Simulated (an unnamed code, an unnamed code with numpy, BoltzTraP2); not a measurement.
# CdBr2 (invented, rutile type): band edges, effective masses and transport, part 3 of 4

Wanted: the gap, valleys, effective masses and constant-relaxation-time transport of CdBr2 (invented, rutile type).

unnamed code; DFT PBEsol, scalar-relativistic, plane waves, PAW.

So far, gap on the ground-state mesh (eV): step 2 (a first look on a coarse mesh) 0.821; step 3 (relaxation, k-mesh 4×4×6) 1.49; step 5 (tighter thresholds) 1.49; step 7 (effective masses) 1.49.

## (8) Transport from the interpolated bands

Boltzmann transport with one relaxation time: doping only moves the chemical potential, and τ drops out of the Seebeck and Hall coefficients.

This step: DFT PBEsol, scalar-relativistic, plane waves, PAW (unnamed code with numpy post-processing).

Numbers from this step:

```
hole density-of-states mass at 300 K     : 1.51 m_e, all valleys
electron density-of-states mass at 300 K : 0.254 m_e, all valleys; rough where light
gap used                                 : 1.494 eV
```

Rigid bands, constant relaxation time; rows that the mesh does not resolve are left out; y agrees with x. Transport, by row, the first 40 of 46 rows:

| T (K) | doping (cm^-3, + holes) | mu - E_VBM (eV) | S x (uV/K) | S z (uV/K) | sigma/tau x (1/(Ω m s)) | sigma/tau z (1/(Ω m s)) | kappa_e/tau x (W/(m K s)) | kappa_e/tau z (W/(m K s)) | S² sigma/tau x (W/(m K² s)) | S² sigma/tau z (W/(m K² s)) | R_H, B along z (cm³/C) | Lorenz number (1e-8 V²/K²) | conductivity mass (m_e) | minority/majority carriers | mean S with tau ~ 1/DOS (uV/K) |
| --- | --- | --- | --- | --- | --- | --- | --- | --- | --- | --- | --- | --- | --- | --- | --- |
| 300 | -1.00e21 | 2.532 | -14.4 | -7.6 | 5.71e19 | 5.48e19 | 4.16e14 | 3.99e14 | 1.18e10 | 3.20e9 | -0.00622 | 2.43 | 0.5 | 1.40e-44 | -1.9 |
| 300 | -3.00e20 | 2.061 | -17 | -16.1 | 2.35e19 | 2.60e19 | 1.71e14 | 1.91e14 | 6.75e9 | 6.71e9 | -0.0209 | 2.44 | 0.348 | 3.70e-36 | -3.8 |
| 300 | -1.00e20 | 1.789 | -35.8 | -32.4 | 9.38e18 | 1.10e19 | 6.64e13 | 7.88e13 | 1.20e10 | 1.16e10 | -0.0624 | 2.37 | 0.284 | 4.20e-31 | -20.4 |
| 300 | -3.00e19 | 1.627 | -77.6 | -72.1 | 2.94e18 | 3.84e18 | 1.97e13 | 2.52e13 | 1.77e10 | 1.99e10 | -0.208 | 2.21 | 0.261 | 7.20e-28 | -51.4 |
| 300 | -3.00e18 | 1.501 | -229.3 | -223.6 | 2.95e17 | 4.14e17 | 1.71e12 | 2.32e12 | 1.55e10 | 2.07e10 | -2.08 | 1.9 | 0.253 | 9.50e-25 | -187.7 |
| 300 | -1.00e18 | 1.467 | -319.5 | -313.6 | 9.82e16 | 1.39e17 | 5.56e11 | 7.57e11 | 1.00e10 | 1.37e10 | -6.24 | 1.86 | 0.252 | 1.10e-23 | -275.1 |
| 300 | -1.00e17 | 1.405 | -515.9 | -509.9 | 9.82e15 | 1.40e16 | 5.50e10 | 7.50e10 | 2.61e9 | 3.63e9 | -62.4 | 1.84 | 0.252 | 1.20e-21 | -470 |
| 300 | 1.00e17 | 0.1589 | 750.9 | 770 | 2.05e15 | 1.24e15 | 1.32e10 | 9.68e9 | 1.15e9 | 7.36e8 | 62.6 | 2.25 | 1.58 | 1.20e-21 | 678 |
| 300 | 1.00e18 | 0.0992 | 552.7 | 571.9 | 2.04e16 | 1.24e16 | 1.32e11 | 9.68e10 | 6.25e9 | 4.06e9 | 6.26 | 2.25 | 1.59 | 1.20e-23 | 479.8 |
| 300 | 3.00e18 | 0.0705 | 458.6 | 477.9 | 6.12e16 | 3.72e16 | 3.95e11 | 2.91e11 | 1.29e10 | 8.50e9 | 2.09 | 2.26 | 1.59 | 1.30e-24 | 385.8 |
| 300 | 1.00e19 | 0.0382 | 356.8 | 376.6 | 2.03e17 | 1.24e17 | 1.32e12 | 9.72e11 | 2.58e10 | 1.75e10 | 0.625 | 2.28 | 1.6 | 1.10e-25 | 284.1 |
| 300 | 3.00e19 | 0.0066 | 267.4 | 288.8 | 5.98e17 | 3.68e17 | 4.00e12 | 2.94e12 | 4.27e10 | 3.07e10 | 0.208 | 2.33 | 1.62 | 1.10e-26 | 195.1 |
| 300 | 1.00e20 | -0.0346 | 180.6 | 206 | 1.88e18 | 1.21e18 | 1.36e13 | 9.94e12 | 6.15e10 | 5.14e10 | 0.0613 | 2.49 | 1.7 | 6.60e-28 | 108.1 |
| 300 | 3.00e20 | -0.085 | 125.3 | 151.8 | 5.02e18 | 3.68e18 | 4.24e13 | 2.98e13 | 7.88e10 | 8.48e10 | 0.0189 | 2.79 | 1.85 | 3.10e-29 | 48.2 |
| 300 | 1.00e21 | -0.1591 | 118.6 | 105.4 | 1.42e19 | 1.28e19 | 1.41e14 | 9.41e13 | 2.00e11 | 1.42e11 | 0.00397 | 3.03 | 2.05 | 5.40e-31 | 11.6 |
| 600 | -1.00e21 | 2.527 | -26 | -15 | 5.70e19 | 5.44e19 | 8.44e14 | 7.80e14 | 3.84e10 | 1.23e10 | -0.00626 | 2.44 | 0.502 | 1.20e-22 | -3.3 |
| 600 | -3.00e20 | 2.054 | -34.9 | -33.6 | 2.32e19 | 2.57e19 | 3.30e14 | 3.65e14 | 2.83e10 | 2.90e10 | -0.0209 | 2.37 | 0.351 | 3.90e-18 | -7.7 |
| 600 | -1.00e20 | 1.78 | -70.5 | -65.2 | 9.20e18 | 1.08e19 | 1.22e14 | 1.44e14 | 4.57e10 | 4.59e10 | -0.0626 | 2.22 | 0.289 | 2.30e-15 | -40 |
| 600 | -3.00e19 | 1.611 | -137.1 | -129.2 | 2.90e18 | 3.68e18 | 3.53e13 | 4.36e13 | 5.45e10 | 6.14e10 | -0.208 | 2.01 | 0.268 | 2.10e-13 | -98.9 |
| 600 | -1.00e19 | 1.518 | -217.4 | -209 | 9.74e17 | 1.28e18 | 1.13e13 | 1.41e13 | 4.60e10 | 5.59e10 | -0.624 | 1.89 | 0.262 | 3.70e-12 | -173.8 |
| 600 | -3.00e18 | 1.442 | -315.5 | -307 | 2.93e17 | 3.90e17 | 3.29e12 | 4.16e12 | 2.91e10 | 3.68e10 | -2.08 | 1.83 | 0.26 | 5.40e-11 | -269.2 |
| 600 | -1.00e18 | 1.381 | -408.5 | -400 | 9.76e16 | 1.31e17 | 1.09e12 | 1.38e12 | 1.63e10 | 2.09e10 | -6.24 | 1.82 | 0.259 | 5.20e-10 | -361.2 |
| 600 | -1.00e17 | 1.261 | -606.1 | -597.6 | 9.77e15 | 1.31e16 | 1.09e11 | 1.37e11 | 3.59e9 | 4.68e9 | -62.4 | 1.81 | 0.259 | 5.40e-8 | -558.5 |
| 600 | 1.00e17 | 0.3954 | 929.7 | 943.3 | 1.61e15 | 1.15e15 | 2.78e10 | 1.95e10 | 1.39e9 | 1.02e9 | 52.7 | 2.87 | 1.94 | 5.40e-8 | 793.7 |
| 600 | 1.00e18 | 0.2763 | 731.4 | 745 | 1.60e16 | 1.15e16 | 2.78e11 | 1.95e11 | 8.59e9 | 6.38e9 | 5.27 | 2.87 | 1.94 | 5.40e-10 | 595.4 |
| 600 | 3.00e18 | 0.2194 | 637 | 650.5 | 4.81e16 | 3.45e16 | 8.33e11 | 5.85e11 | 1.95e10 | 1.46e10 | 1.76 | 2.87 | 1.94 | 6.00e-11 | 500.9 |
| 600 | 1.00e19 | 0.1568 | 534.1 | 547.5 | 1.60e17 | 1.15e17 | 2.77e12 | 1.94e12 | 4.57e10 | 3.44e10 | 0.525 | 2.87 | 1.94 | 5.40e-12 | 397.8 |
| 600 | 3.00e19 | 0.0989 | 441.8 | 454.6 | 4.78e17 | 3.44e17 | 8.25e12 | 5.80e12 | 9.32e10 | 7.11e10 | 0.174 | 2.86 | 1.95 | 5.80e-13 | 305 |
| 600 | 1.00e20 | 0.0331 | 346 | 356.9 | 1.56e18 | 1.14e18 | 2.67e13 | 1.90e13 | 1.87e11 | 1.45e11 | 0.0507 | 2.83 | 1.98 | 4.90e-14 | 207.3 |
| 600 | 3.00e20 | -0.0322 | 270.2 | 275.9 | 4.51e18 | 3.38e18 | 7.42e13 | 5.43e13 | 3.30e11 | 2.57e11 | 0.0157 | 2.72 | 2.04 | 4.60e-15 | 127.7 |
| 600 | 1.00e21 | -0.1144 | 205.5 | 201.3 | 1.41e19 | 1.08e19 | 1.95e14 | 1.61e14 | 5.95e11 | 4.36e11 | 0.00394 | 2.36 | 2.17 | 2.80e-16 | 62.9 |
| 900 | -3.00e20 | 2.044 | -53.5 | -50.3 | 2.28e19 | 2.52e19 | 4.75e14 | 5.16e14 | 6.52e10 | 6.39e10 | -0.021 | 2.3 | 0.358 | 7.50e-12 | -14 |
| 900 | -1.00e20 | 1.766 | -101 | -94.8 | 8.96e18 | 1.05e19 | 1.68e14 | 1.96e14 | 9.15e10 | 9.41e10 | -0.0628 | 2.08 | 0.298 | 8.10e-10 | -59.9 |
| 900 | -3.00e19 | 1.582 | -180.4 | -171.7 | 2.83e18 | 3.50e18 | 4.90e13 | 5.89e13 | 9.21e10 | 1.03e11 | -0.209 | 1.9 | 0.277 | 2.90e-8 | -135.1 |
| 900 | -1.00e19 | 1.467 | -266.7 | -257.3 | 9.54e17 | 1.21e18 | 1.60e13 | 1.93e13 | 6.79e10 | 8.01e10 | -0.626 | 1.83 | 0.271 | 3.80e-7 | -218.5 |
| 900 | -3.00e18 | 1.363 | -367.3 | -357.8 | 2.87e17 | 3.68e17 | 4.73e12 | 5.75e12 | 3.88e10 | 4.71e10 | -2.09 | 1.79 | 0.269 | 4.80e-6 | -317.8 |
| 900 | -1.00e18 | 1.275 | -461.1 | -451.5 | 9.59e16 | 1.23e17 | 1.57e12 | 1.91e12 | 2.04e10 | 2.51e10 | -6.26 | 1.79 | 0.269 | 4.50e-5 | -411.1 |
| 900 | -1.00e17 | 1.095 | -657.4 | -648.3 | 9.64e15 | 1.24e16 | 1.83e11 | 2.11e11 | 4.17e9 | 5.20e9 | -62.2 | 2.02 | 0.268 | 0.0046 | -608.5 |
| 900 | 1.00e17 | 0.6774 | 954.9 | 926.1 | 1.36e15 | 1.06e15 | 2.00e11 | 2.45e11 | 1.24e9 | 9.11e8 | 26.8 | 18.9 | 2.24 | 0.0046 | -295 |
| 900 | 1.00e18 | 0.4992 | 825.7 | 841.8 | 1.31e16 | 1.00e16 | 2.37e11 | 2.25e11 | 8.95e9 | 7.10e9 | 4.38 | 2.14 | 2.33 | 4.60e-5 | 657.4 |

Mean of the diagonal. Table of Seebeck coefficient by p-type doping:

| p-type doping (cm^-3) | 300 K (μV/K) | 600 K (μV/K) | 900 K (μV/K) |
| --- | --- | --- | --- |
| 1.0e17 | 757 | 934 | 945 |
| 1.0e18 | 559 | 736 | 831 |
| 3.0e18 | 465 | 642 | 737 |
| 1.0e19 | 363 | 538 | 634 |
| 3.0e19 | 275 | 446 | 540 |
| 1.0e20 | 189 | 350 | 438 |
| 3.0e20 | 134 | 272 | 348 |
| 1.0e21 | 114 | 204 | 257 |

The density of states has structure finer than the step of the table below, so its rows give means over 0.1 eV, whole bins alone (the curve runs from -1.5 to 2.98 eV). Peaks (eV: height): -1.46: 8.42, -1.00: 14.1, -0.70: 18.2, -0.34: 23.0.

The density of states by energy, zero at the valence-band maximum; means over each step:

energy (eV), density of states (states/eV/cell) and a bar:
```
     -1.4        5.9 ###########
     -1.3        4.6 #########
     -1.2        6.6 ############
     -1.1        7.1 #############
     -1.0       10.9 ####################
     -0.9        6.8 #############
     -0.8        9.5 ##################
     -0.7       15.4 #############################
     -0.6        9.4 ##################
     -0.5        8.5 ################
     -0.4       16.1 ##############################
     -0.3       15.2 ############################
     -0.2        4.3 ########
     -0.1        1.1 ##
      0.0        0.2 
      0.1        0.0 
      0.2        0.0 
      0.3        0.0 
      0.4        0.0 
      0.5        0.0 
      0.6        0.0 
      0.7        0.0 
      0.8        0.0 
      0.9        0.0 
      1.0        0.0 
      1.1        0.0 
      1.2        0.0 
      1.3        0.0 
      1.4        0.0 
      1.5        0.0 
      1.6        0.1 
      1.7        0.1 
      1.8        0.1 
      1.9        0.1 
      2.0        0.1 
      2.1        0.2 
      2.2        0.2 
      2.3        0.3 
      2.4        0.3 #
      2.5        0.3 #
      2.6        0.4 #
      2.7        0.4 #
      2.8        0.5 #
      2.9        0.6 #
```

Settings: bands on 8×8×12 points, 723 star functions (5 a point), sums on 48×48×77; no shift of the gap.

The thermal density-of-states mass of electrons, 0.25 mₑ, agrees with 0.23 mₑ from the curvature and the valley count.

## (9) The same bands in BoltzTraP2

BoltzTraP2 reads the same dense bands, as an independent check.

This step: DFT PBEsol, scalar-relativistic, plane waves, PAW; rigid bands, constant relaxation time (BoltzTraP2 26.3.1).

On the command line:

```console
$ btp2 -vv -n 4 interpolate -m 5 -e -0.1 -E 0.1 boltztrap.boltztrap
$ btp2 -vv -n 4 integrate interpolation.bt2 300:801:250
```

Numbers of over 12 decimals in the logs are rounded to 6 here.

What it wrote:

```text
[... loader messages cut ...]
INFO    │ successfully loaded a VASP calculation
INFO    │ Fermi energy: 0.178385
INFO    │ Number of independent second-order linear response tensors: 2
INFO    │ Nvalence (before BANDANA) = 68.0
INFO    │ BANDANA output
INFO    │ 24 0.034566 0.088846 True
INFO    │ 25 0.034566 0.092012 True
INFO    │ 26 0.051050 0.098560 True
INFO    │ 27 0.060611 0.114110 True
INFO    │ 28 0.089021 0.120577 True
INFO    │ 29 0.091997 0.136312 True
INFO    │ 30 0.095419 0.138908 True
INFO    │ 31 0.112962 0.139928 True
INFO    │ 32 0.120121 0.143676 True
INFO    │ 33 0.120121 0.150927 True
INFO    │ 34 0.205843 0.301635 True
INFO    │ 35 0.263550 0.341106 True
INFO    │ Nvalence (after BANDANA chops off low and high lying bands) = 20.0
INFO    │ there are 105 irreducible k points in the input
INFO    │ 525 irreducible k points have been requested
INFO    │ 16 unique rotations
INFO    │ 8400 total k points in the sphere
INFO    │ 686 irreducible k points have been generated
INFO    │ the interpolation took 0.0252 s
INFO    │ about to save the results to <dir>
INFO    │ saving the results took 0.0287 s
INFO    │ successfully loaded a BT2 calculation
INFO    │ Fermi energy: 0.178385
INFO    │ sucessfully loaded interpolation.bt2
INFO    │ rebuilding the bands took 0.0705 s
INFO    │ computing the DOS took 0.039 s
INFO    │ smoothing the DOS took 0.000344 s
INFO    │ Temperatures: [300. 550. 800.]
INFO    │ Fermi level from DFT: 0.178385
INFO    │ Refined Fermi level: 0.178370
INFO    │ Intrinsic chemical potential for each T: [0.17837038 0.17837038 0.17837038]
INFO    │ Chemical potentials: [0.05826741 0.05874213 0.05921684 0.05969156 0.06016627 0.06064099
INFO    │  ...
INFO    │ computing the FD moments took 0.0809 s
INFO    │ trace output file: interpolation.trace
INFO    │ conductivity/seebeck output file: interpolation.condtens
INFO    │ Hall coefficient output file: interpolation.halltens
INFO    │ JSON output file: interpolation.btj
```

Wall time 2.1 s (4 threads of AMD EPYC 9R45, shared host); peak memory 0.88 GiB.

(Part 3 of 4 ends here.)

[Launcher and loader lines and one remark on files are left out of these logs.]

[Logs are printed without paths, hosts, clocks, repeated set-up lines and the standing remarks that a program may print on its own settings, such as how far it seeks lower states.]

[Hosts, paths, dates, database ids (printed as entryN), source tags and the programs' standing remarks are cut or masked in the printed files.]
